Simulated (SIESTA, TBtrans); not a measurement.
# 13 atomic layers of GaSb(001), Sb-terminated, between Mo(100) leads (relaxed at zero bias, lead layers held): electron transport

A study of how the conductance of 13 atomic layers of GaSb(001), Sb-terminated, between Mo(100) leads (relaxed at zero bias, lead layers held) changes with the level of theory. The current runs along the third cell vector; the first and last atoms are layers of the leads.

Main program and level: SIESTA 5.4.2 and TBtrans 5.4.2; PBE, numerical atomic orbitals (DZP), PseudoDojo norm-conserving files converted to PSML; other levels are named step by step, in the first sound run; inputs show where later runs differ.

Most raw output is cut from this account.

## 1. Starting point

The cell holds 39 atoms: 26 Mo, 7 Sb and 6 Ga. Cell: a = 4.469 Å, b = 4.469 Å, c = 41.384 Å, α = 90.0°, β = 90.0°, γ = 90.0°. Regions: left electrode layer, 8 atoms (8 Mo); scattering region, 23 atoms (10 Mo, 7 Sb and 6 Ga); right electrode layer, 8 atoms (8 Mo). The structure's axis is c.

## 2. Relaxation with the leads held

Contact distances set the coupling to the leads, so they are relaxed before any transport step; the lead layers are held so that they stay copies of the electrode cell.

RELAX.fdf reads:

```
SystemLabel RELAX
NumberOfAtoms 39
NumberOfSpecies 3
%block ChemicalSpeciesLabel
  1 42 Mo
  2 51 Sb
  3 31 Ga
%endblock ChemicalSpeciesLabel
LatticeConstant 1.0 Ang
%block LatticeVectors
  4.468915 0.000000 0.000000
  0.000000 4.468915 0.000000
  0.000000 0.000000 41.383510
%endblock LatticeVectors
AtomicCoordinatesFormat Ang
%block AtomicCoordinatesAndAtomicSpecies
  0.000000 0.000000 0.790000 1
  2.234457 2.234457 0.790000 1
  2.234457 0.000000 2.370000 1
  0.000000 2.234457 2.370000 1
  0.000000 0.000000 3.950000 1
  2.234457 2.234457 3.950000 1
  2.234457 0.000000 5.530000 1
  0.000000 2.234457 5.530000 1
  0.000000 0.000000 7.110000 1
  2.234457 2.234457 7.110000 1
  2.234457 0.000000 8.690000 1
  0.000000 2.234457 8.690000 1
  0.000000 0.000000 10.706755 2
  2.234457 0.000000 12.239255 3
  2.234457 2.234457 13.771755 2
  0.000000 2.234457 15.304255 3
  0.000000 0.000000 16.836755 2
  2.234457 0.000000 18.369255 3
  2.234457 2.234457 19.901755 2
  0.000000 2.234457 21.434255 3
  0.000000 0.000000 22.966755 2
  2.234457 0.000000 24.499255 3
  2.234457 2.234457 26.031755 2
  0.000000 2.234457 27.564255 3
  0.000000 0.000000 29.096755 2
  2.234457 0.000000 31.113510 1
  0.000000 2.234457 31.113510 1
  0.000000 0.000000 32.693510 1
  2.234457 2.234457 32.693510 1
  2.234457 0.000000 34.273510 1
  0.000000 2.234457 34.273510 1
  0.000000 0.000000 35.853510 1
  2.234457 2.234457 35.853510 1
  2.234457 0.000000 37.433510 1
  0.000000 2.234457 37.433510 1
  0.000000 0.000000 39.013510 1
  2.234457 2.234457 39.013510 1
  2.234457 0.000000 40.593510 1
  0.000000 2.234457 40.593510 1
%endblock AtomicCoordinatesAndAtomicSpecies
XC.Functional GGA
XC.Authors PBE
PAO.BasisSize DZP
PAO.EnergyShift 0.01 Ry
PAO.SplitNorm 0.15
Mesh.Cutoff 200 Ry
ElectronicTemperature 1200 K
Spin non-polarized
MaxSCFIterations 100
SCF.MustConverge false
SCF.DM.Tolerance 0.001
SCF.H.Tolerance 0.01 eV
SCF.Mixer.Method Pulay
SCF.Mixer.Weight 0.1
SCF.Mixer.History 8
WriteMullikenPop 1
%block kgrid.MonkhorstPack
  3 0 0 0.0
  0 3 0 0.0
  0 0 1 0.0
%endblock kgrid.MonkhorstPack
MD.TypeOfRun Broyden
MD.Steps 14
MD.MaxForceTol 0.1 eV/Ang
MD.MaxDispl 0.15 Ang
Geometry.Must.Converge false
WriteForces true
WriteMDXmol true
%block Geometry.Constraints
  atom [1 -- 8]
  atom [32 -- 39]
%endblock Geometry.Constraints
```

Launch:

```bash
OMP_NUM_THREADS=1 mpirun -n 4 siesta RELAX.fdf > relax.out
```

Elapsed: 29 min, on 4 MPI ranks of Intel Xeon Platinum 8259CL at 2.50GHz (Skylake/Cascade Lake), shared host; peak memory 1.3 GiB.

Relaxation path:

```csv
step,energy less that of the first step (eV)
1,0.0000
2,-0.1708
3,-0.5845
4,-0.6285
5,-0.6619
6,-0.6707
7,-0.7313
8,-0.7275
9,-0.7446
```

The atoms that moved most (Å):

```csv
atom,dx,dy,dz,length
Sb25,0.000,0.000,0.339,0.339
Sb13,0.000,0.000,-0.332,0.332
Mo26,0.000,0.000,0.103,0.103
Mo12,0.000,0.000,-0.093,0.093
Mo27,0.000,0.000,0.088,0.088
Mo11,0.000,0.000,-0.077,0.077
Ga24,0.000,0.000,0.038,0.038
Mo31,0.000,0.000,0.037,0.037
```

Final coordinates:

```cif
data_structure
_symmetry_space_group_name_H-M 'P 1'
_symmetry_Int_Tables_number 1
_cell_length_a 4.4689
_cell_length_b 4.4689
_cell_length_c 41.3835
_cell_angle_alpha 90.000
_cell_angle_beta 90.000
_cell_angle_gamma 90.000
_cell_volume 826.48
loop_
_atom_site_label
_atom_site_type_symbol
_atom_site_fract_x
_atom_site_fract_y
_atom_site_fract_z
_atom_site_occupancy
Mo1 Mo 0.00000 0.00000 0.01909 1
Mo2 Mo 0.50000 0.50000 0.01909 1
Mo3 Mo 0.50000 0.00000 0.05727 1
Mo4 Mo 0.00000 0.50000 0.05727 1
Mo5 Mo 0.00000 0.00000 0.09545 1
Mo6 Mo 0.50000 0.50000 0.09545 1
Mo7 Mo 0.50000 0.00000 0.13363 1
Mo8 Mo 0.00000 0.50000 0.13363 1
Mo9 Mo 0.00000 0.00000 0.17169 1
Mo10 Mo 0.50000 0.50000 0.17268 1
Mo11 Mo 0.50000 0.00000 0.20813 1
Mo12 Mo 0.00000 0.50000 0.20773 1
Sb13 Sb 0.00000 0.00000 0.25070 1
Ga14 Ga 0.50000 0.00000 0.29487 1
Sb15 Sb 0.50000 0.50000 0.33222 1
Ga16 Ga 0.00000 0.50000 0.37029 1
Sb17 Sb 0.00000 0.00000 0.40719 1
Ga18 Ga 0.50000 0.00000 0.44413 1
Sb19 Sb 0.50000 0.50000 0.48092 1
Ga20 Ga 0.00000 0.50000 0.51771 1
Sb21 Sb 0.00000 0.00000 0.55465 1
Ga22 Ga 0.50000 0.00000 0.59154 1
Sb23 Sb 0.50000 0.50000 0.62961 1
Ga24 Ga 0.00000 0.50000 0.66698 1
Sb25 Sb 0.00000 0.00000 0.71128 1
Mo26 Mo 0.50000 0.00000 0.75432 1
Mo27 Mo 0.00000 0.50000 0.75397 1
Mo28 Mo 0.00000 0.00000 0.79028 1
Mo29 Mo 0.50000 0.50000 0.78934 1
Mo30 Mo 0.50000 0.00000 0.82893 1
Mo31 Mo 0.00000 0.50000 0.82909 1
Mo32 Mo 0.00000 0.00000 0.86637 1
Mo33 Mo 0.50000 0.50000 0.86637 1
Mo34 Mo 0.50000 0.00000 0.90455 1
Mo35 Mo 0.00000 0.50000 0.90455 1
Mo36 Mo 0.00000 0.00000 0.94273 1
Mo37 Mo 0.50000 0.50000 0.94273 1
Mo38 Mo 0.50000 0.00000 0.98091 1
Mo39 Mo 0.00000 0.50000 0.98091 1
```

Numbers from this step:

```yaml
free_energy: -79495.4991 eV
fermi_energy: -3.557 eV
orbitals: 728
largest_force_component_on_a_free_atom: 0.08795 eV/Å
geometry_steps: 10
```

The path lists 9 of the run's 10 geometries; the energy of the last one is missing from the table. From the first geometry to the last the energy changes by -0.748 eV.

## 3. Bulk run of the lead

This step: PBE, numerical atomic orbitals (DZP), PseudoDojo norm-conserving files converted to PSML; periodic bulk run (SIESTA 5.4.2).

System of this step: principal layer of the lead. The cell holds 8 atoms: 8 Mo. Cell: a = 4.469 Å, b = 4.469 Å, c = 6.320 Å, α = 90.0°, β = 90.0°, γ = 90.0°. The structure's axis is c.

First the electrode alone: a periodic run of one principal layer, saved for the self-energies. Its Fermi level is the reference for all that follows.

ELEC.fdf reads:

```
SystemLabel ELEC
NumberOfAtoms 8
NumberOfSpecies 3
%block ChemicalSpeciesLabel
  1 42 Mo
  2 51 Sb
  3 31 Ga
%endblock ChemicalSpeciesLabel
LatticeConstant 1.0 Ang
%block LatticeVectors
  4.468915 0.000000 0.000000
  0.000000 4.468915 0.000000
  0.000000 0.000000 6.320000
%endblock LatticeVectors
AtomicCoordinatesFormat Ang
%block AtomicCoordinatesAndAtomicSpecies
  0.000000 0.000000 0.790000 1
  2.234457 2.234457 0.790000 1
  2.234457 0.000000 2.370000 1
  0.000000 2.234457 2.370000 1
  0.000000 0.000000 3.950000 1
  2.234457 2.234457 3.950000 1
  2.234457 0.000000 5.530000 1
  0.000000 2.234457 5.530000 1
%endblock AtomicCoordinatesAndAtomicSpecies
XC.Functional GGA
XC.Authors PBE
PAO.BasisSize DZP
PAO.EnergyShift 0.01 Ry
PAO.SplitNorm 0.15
Mesh.Cutoff 300 Ry
ElectronicTemperature 300 K
Spin non-polarized
MaxSCFIterations 200
SCF.MustConverge true
SCF.DM.Tolerance 0.0001
SCF.H.Tolerance 0.001 eV
SCF.Mixer.Method Pulay
SCF.Mixer.Weight 0.05
SCF.Mixer.History 10
WriteMullikenPop 1
%block kgrid.MonkhorstPack
  6 0 0 0.0
  0 6 0 0.0
  0 0 16 0.0
%endblock kgrid.MonkhorstPack
Diag.ParallelOverK true
TS.HS.Save true
TS.DE.Save true
```

Launch:

```bash
OMP_NUM_THREADS=1 mpirun -n 4 siesta ELEC.fdf > periodic.lead.out
```

It took 71 s on 4 MPI ranks; peak memory 0.96 GiB.

Numbers from this step:

| Item | Value |
| --- | --- |
| free energy | -15292.5595 eV |
| Fermi energy | -3.389 eV |
| orbitals | 152 |
| largest coupling past the next principal layer | 4.31e-7 eV |

SIESTA lists orbital radii in bohr. The longest on the lead's atoms, 7.78 bohr, is 4.12 Å, so two such orbitals overlap up to 8.23 Å; the nearest atoms of layers two apart are 8.21 Å apart. The projectors of the pseudopotentials let the Hamiltonian reach a little farther than the overlap.

A principal layer may touch only the next one. The stored Hamiltonian's elements past the next layer are 4.3e-7 eV at most, small enough to leave out.

## 4. The junction at zero bias, case PBE, DZP, periodic

This step: PBE, numerical atomic orbitals (DZP), PseudoDojo norm-conserving files converted to PSML; periodic run of the junction (SIESTA 5.4.2).

System of this step: 13 atomic layers of GaSb(001), Sb-terminated, between Mo(100) leads as built, then relaxed. The cell holds 39 atoms: 26 Mo, 7 Sb and 6 Ga. Cell: a = 4.469 Å, b = 4.469 Å, c = 41.384 Å, α = 90.0°, β = 90.0°, γ = 90.0°. Regions: left electrode layer, 8 atoms (8 Mo); scattering region, 23 atoms (10 Mo, 7 Sb and 6 Ga); right electrode layer, 8 atoms (8 Mo). The structure's axis is c.

The junction runs as a periodic cell, and its Hamiltonian is saved for the transmission.

DEV.fdf reads:

```
SystemLabel DEV
NumberOfAtoms 39
NumberOfSpecies 3
%block ChemicalSpeciesLabel
  1 42 Mo
  2 51 Sb
  3 31 Ga
%endblock ChemicalSpeciesLabel
LatticeConstant 1.0 Ang
%block LatticeVectors
  4.468915 0.000000 0.000000
  0.000000 4.468915 0.000000
  0.000000 0.000000 41.383510
%endblock LatticeVectors
AtomicCoordinatesFormat Ang
%block AtomicCoordinatesAndAtomicSpecies
  0.000000 0.000000 0.790000 1
  2.234457 2.234457 0.790000 1
  2.234457 0.000000 2.370000 1
  0.000000 2.234457 2.370000 1
  0.000000 0.000000 3.950000 1
  2.234457 2.234457 3.950000 1
  2.234457 0.000000 5.530000 1
  0.000000 2.234457 5.530000 1
  0.000001 0.000002 7.105326 1
  2.234458 2.234458 7.146135 1
  2.234457 -0.000000 8.613351 1
  0.000005 2.234471 8.596601 1
  -0.000000 0.000002 10.374981 2
  2.234457 0.000000 12.202946 3
  2.234458 2.234457 13.748535 2
  0.000000 2.234457 15.323977 3
  -0.000000 -0.000000 16.850752 2
  2.234457 -0.000000 18.379617 3
  2.234457 2.234458 19.902026 2
  -0.000000 2.234458 21.424555 3
  -0.000000 -0.000000 22.953178 2
  2.234457 -0.000000 24.479874 3
  2.234457 2.234457 26.055356 2
  -0.000000 2.234457 27.601813 3
  -0.000000 -0.000000 29.435432 2
  2.234457 -0.000001 31.216494 1
  -0.000001 2.234457 31.201937 1
  -0.000001 -0.000001 32.704459 1
  2.234457 2.234457 32.665627 1
  2.234457 -0.000001 34.304116 1
  -0.000001 2.234457 34.310589 1
  0.000000 0.000000 35.853510 1
  2.234457 2.234457 35.853510 1
  2.234457 0.000000 37.433510 1
  0.000000 2.234457 37.433510 1
  0.000000 0.000000 39.013510 1
  2.234457 2.234457 39.013510 1
  2.234457 0.000000 40.593510 1
  0.000000 2.234457 40.593510 1
%endblock AtomicCoordinatesAndAtomicSpecies
XC.Functional GGA
XC.Authors PBE
PAO.BasisSize DZP
PAO.EnergyShift 0.01 Ry
PAO.SplitNorm 0.15
Mesh.Cutoff 300 Ry
ElectronicTemperature 300 K
Spin non-polarized
MaxSCFIterations 200
SCF.MustConverge true
SCF.DM.Tolerance 0.0001
SCF.H.Tolerance 0.001 eV
SCF.Mixer.Method Pulay
SCF.Mixer.Weight 0.05
SCF.Mixer.History 10
WriteMullikenPop 1
%block kgrid.MonkhorstPack
  6 0 0 0.0
  0 6 0 0.0
  0 0 2 0.0
%endblock kgrid.MonkhorstPack
%block TS.Elecs
  Left
  Right
%endblock TS.Elecs
%block TS.Elec.Left
  HS ELEC.TSHS
  DM-init bulk
  chemical-potential Left
  semi-inf-direction -A3
  electrode-position 1
  bulk true
  Eta 0.0001 eV
  Out-of-core true
  tbt.Out-of-core false
%endblock TS.Elec.Left
%block TS.Elec.Right
  HS ELEC.TSHS
  DM-init bulk
  chemical-potential Right
  semi-inf-direction +A3
  electrode-position end -1
  bulk true
  Eta 0.0001 eV
  Out-of-core true
  tbt.Out-of-core false
%endblock TS.Elec.Right
%block TS.ChemPots
  Left
  Right
%endblock TS.ChemPots
%block TS.ChemPot.Left
  mu V/2
  contour.eq
    begin
      C-Left
      T-Left
    end
%endblock TS.ChemPot.Left
%block TS.Contour.C-Left
  part circle
  from -80.0 eV + V/2 to -10 kT + V/2
  points 40
  method g-legendre
%endblock TS.Contour.C-Left
%block TS.Contour.T-Left
  part tail
  from prev to inf
  points 10
  method g-fermi
%endblock TS.Contour.T-Left
%block TS.ChemPot.Right
  mu -V/2
  contour.eq
    begin
      C-Right
      T-Right
    end
%endblock TS.ChemPot.Right
%block TS.Contour.C-Right
  part circle
  from -80.0 eV - V/2 to -10 kT - V/2
  points 40
  method g-legendre
%endblock TS.Contour.C-Right
%block TS.Contour.T-Right
  part tail
  from prev to inf
  points 10
  method g-fermi
%endblock TS.Contour.T-Right
TS.Elecs.Neglect.Principal true
TS.Contours.Eq.Pole 2.5 eV
%block TS.Contours.nEq
  neq
%endblock TS.Contours.nEq
%block TS.Contour.nEq.neq
  part line
  from -|V|/2 - 5 kT to |V|/2 + 5 kT
  delta 0.02 eV
  method mid-rule
%endblock TS.Contour.nEq.neq
Diag.ParallelOverK true
SaveElectrostaticPotential true
DM.UseSaveDM true
SolutionMethod diagon
TS.HS.Save true
```

Launch:

```bash
OMP_NUM_THREADS=1 mpirun -n 4 siesta DEV.fdf > periodic.scf0.out
```

It took 18 min on 4 MPI ranks; peak memory 1.9 GiB.

Numbers from this step:

```
free energy  : -79496.2589 eV
Fermi energy : -3.564 eV
orbitals     : 728
lead step    : 0.07490 eV
```

This run is periodic; the leads' self-energies come in only at the next step. Counted from each run's Fermi level, the end layer's on-site energies lie 0.075 eV from those of the bulk electrode, a step that scatters a little. The largest force on an atom between the electrode layers is 0.45 eV/Å.

## 5. Transmission at zero bias, case PBE, DZP, periodic

This step: PBE, numerical atomic orbitals (DZP), PseudoDojo norm-conserving files converted to PSML; Hamiltonian of the periodic cell between leads' self-energies (TBtrans 5.4.2).

T(E) comes from the Green function of the saved Hamiltonian with both leads attached, energy by energy.

TBT.fdf reads:

```
TS.Voltage 0 eV
TBT.HS DEV.TSHS
%block TBT.k
  12 0 0 0.0
  0 12 0 0.0
  0 0 1 0.0
%endblock TBT.k
%block TBT.Contour.line
  from -1.02 eV to 1.02 eV
  delta 0.04 eV
  method mid-rule
%endblock TBT.Contour.line
TBT.T.Bulk true
TBT.DOS.Gf true
TBT.T.Eig 0
TBT.Elecs.Eta 0.0001 eV
%include DEV.fdf
```

Launch:

```bash
OMP_NUM_THREADS=1 mpirun -n 4 tbtrans TBT.fdf > periodic.tbt0.out
```

It took 9.1 min on 4 MPI ranks; peak memory 0.29 GiB.

This step gave:

- transmission at the Fermi level: 0.1076
- open channels of the lead: 3.318
- conductance: 0.1013 G₀
- conductance per area: 3.93e13 S/m²

One spin. Table of transmission by energy, zero at the Fermi level:

energy (eV), transmission and a bar from the least value:
```
   -1.000      0.154 ################
   -0.960      0.138 #############
   -0.880      0.084 #####
   -0.840      0.080 #####
   -0.800      0.085 #####
   -0.720      0.077 ####
   -0.680      0.049 
   -0.640      0.083 #####
   -0.600      0.103 ########
   -0.560      0.073 ####
   -0.520      0.068 ###
   -0.440      0.083 #####
   -0.400      0.084 #####
   -0.360      0.069 ###
   -0.280      0.075 ####
   -0.240      0.082 #####
   -0.200      0.088 ######
   -0.120      0.103 ########
   -0.080      0.113 ##########
   -0.040      0.112 ##########
    0.000      0.108 #########
    0.040      0.092 ######
    0.080      0.071 ###
    0.120      0.060 ##
    0.200      0.083 #####
    0.240      0.086 ######
    0.280      0.086 ######
    0.360      0.084 #####
    0.400      0.091 ######
    0.440      0.097 #######
    0.520      0.109 #########
    0.560      0.110 #########
    0.640      0.125 ###########
    0.680      0.152 ################
    0.720      0.149 ###############
    0.800      0.173 ###################
    0.840      0.192 ######################
    0.880      0.244 ##############################
    0.960      0.224 ###########################
    1.000      0.247 ##############################
```

At the mean Fermi level; k in fractions of b1, b2. Transmission by k, the first 40 of 74 rows:

```csv
k1,k2,weight,t
-0.4167,0,0.01389,0.003509
-0.3333,0,0.01389,0.3144
-0.25,0,0.01389,0.4324
-0.1667,0,0.01389,0.6205
-0.08333,0,0.01389,0.6759
0,0,0.006944,0.004756
0.5,0,0.006944,1.19e-7
-0.4167,0.08333,0.01389,6.40e-4
-0.3333,0.08333,0.01389,0.1768
-0.25,0.08333,0.01389,0.04349
-0.1667,0.08333,0.01389,0.2966
-0.08333,0.08333,0.01389,0.8182
0,0.08333,0.01389,0.6925
0.08333,0.08333,0.01389,0.8182
0.1667,0.08333,0.01389,0.2966
0.25,0.08333,0.01389,0.04349
0.3333,0.08333,0.01389,0.1768
0.4167,0.08333,0.01389,6.40e-4
0.5,0.08333,0.01389,4.93e-9
-0.4167,0.1667,0.01389,5.65e-5
-0.3333,0.1667,0.01389,0.001721
-0.25,0.1667,0.01389,3.95e-4
-0.1667,0.1667,0.01389,2.86e-4
-0.08333,0.1667,0.01389,0.3363
0,0.1667,0.01389,0.5975
0.08333,0.1667,0.01389,0.3363
0.1667,0.1667,0.01389,2.86e-4
0.25,0.1667,0.01389,3.95e-4
0.3333,0.1667,0.01389,0.001721
0.4167,0.1667,0.01389,5.65e-5
0.5,0.1667,0.01389,8.22e-11
-0.4167,0.25,0.01389,5.17e-6
-0.3333,0.25,0.01389,1.16e-4
-0.25,0.25,0.01389,7.52e-6
-0.1667,0.25,0.01389,3.34e-4
-0.08333,0.25,0.01389,0.04006
0,0.25,0.01389,0.3748
0.08333,0.25,0.01389,0.04006
0.1667,0.25,0.01389,3.34e-4
0.25,0.25,0.01389,7.52e-6
```

Mulliken DOS an atom, one spin over height of the atomic layer and energy from the Fermi level.

Values in states/eV, 12 rows by 16 columns, each cell a mean:
```
0.76 0.49 0.24 0.26 0.23 0.19 0.15 0.17 0.14 0.20 0.22 0.27 0.25 0.41 1.29 2.20
0.62 0.44 0.21 0.18 0.14 0.11 0.09 0.09 0.08 0.11 0.13 0.18 0.20 0.31 1.34 2.28
0.50 0.39 0.17 0.14 0.10 0.08 0.06 0.06 0.05 0.08 0.09 0.14 0.16 0.22 1.79 2.93
0.39 0.34 0.13 0.10 0.06 0.05 0.04 0.04 0.03 0.05 0.06 0.09 0.12 0.17 1.81 2.94
0.44 0.51 0.23 0.18 0.10 0.07 0.06 0.06 0.04 0.06 0.07 0.12 0.19 0.29 2.07 3.40
0.37 0.48 0.20 0.12 0.07 0.05 0.03 0.04 0.03 0.05 0.06 0.11 0.18 0.30 1.75 3.16
0.42 0.54 0.20 0.15 0.09 0.06 0.04 0.04 0.04 0.07 0.09 0.16 0.20 0.39 1.24 2.12
0.33 0.50 0.16 0.12 0.08 0.05 0.04 0.04 0.03 0.06 0.07 0.13 0.16 0.43 0.79 1.29
0.88 2.46 0.80 0.43 0.21 0.26 0.14 0.06 0.07 0.08 0.08 0.16 0.20 0.66 0.72 0.96
0.46 0.71 0.15 0.09 0.06 0.06 0.04 0.07 0.04 0.06 0.06 0.09 0.15 0.67 0.64 0.74
0.55 0.63 0.13 0.08 0.06 0.07 0.05 0.08 0.04 0.07 0.05 0.07 0.11 0.40 1.57 3.25
0.45 0.36 0.11 0.08 0.07 0.08 0.08 0.10 0.07 0.09 0.07 0.08 0.10 0.30 0.69 1.11
```
Columns: height of the atomic layer (Å) from 7.13 to 34.3 (not evenly spaced); rows upwards: energy from the Fermi level (eV) from -1 to 1.

One spin. The open channels of the lead by energy, zero at the Fermi level:

```csv
energy (eV),open channels of the lead
-1.000,3.60
-0.920,3.43
-0.880,3.48
-0.800,3.32
-0.720,3.26
-0.640,3.12
-0.600,3.23
-0.520,3.12
-0.440,3.07
-0.360,3.32
-0.320,3.46
-0.240,3.35
-0.160,3.29
-0.120,3.18
-0.040,3.32
0.000,3.32
0.040,3.37
0.120,3.49
0.160,3.82
0.240,4.34
0.320,4.48
0.360,4.54
0.440,4.60
0.520,5.09
0.600,5.04
0.640,4.98
0.720,5.07
0.800,5.54
0.880,5.59
0.920,5.71
1.000,5.59
```

One spin; device region. The density of states, device by energy, zero at the Fermi level; read off at these points:

energy (eV), density of states, device (states/eV) and a bar from the least value:
```
   -1.000        7.2 
   -0.920        7.2 
   -0.800       32.8 #########################
   -0.720        8.7 #
   -0.600        7.4 
   -0.520        9.7 ##
   -0.440       38.4 ##############################
   -0.320        7.5 
   -0.240        7.9 #
   -0.160       11.6 ####
   -0.040       12.9 ######
    0.000       11.2 ####
    0.040       10.8 ###
    0.120       24.9 #################
    0.160       10.9 ####
    0.240       14.9 #######
    0.280       20.5 #############
    0.320       16.6 #########
    0.440       12.7 #####
    0.520       14.1 #######
    0.600       14.5 #######
    0.720       12.2 #####
    0.800       12.5 #####
    0.880       15.1 ########
    0.920       13.7 ######
    1.000       14.2 #######
```

The conductance is 0.101 G0. By hand: With G0 = 2e²/h = 77.48 µS, G = 0.101 × 77.48 µS = 7.85 µS, a resistance of 127 kΩ a cell. Per area that is a resistance of 0.0254 Ω µm².

(Part 1 of 2 ends here.)

[Logs are printed without paths, hosts, clocks, repeated set-up lines and the standing remarks that a program may print on its own settings, such as how far it seeks lower states.]

[Hosts, paths, dates, database ids (printed as entryN), source tags and the programs' standing remarks are cut or masked in the printed files.]
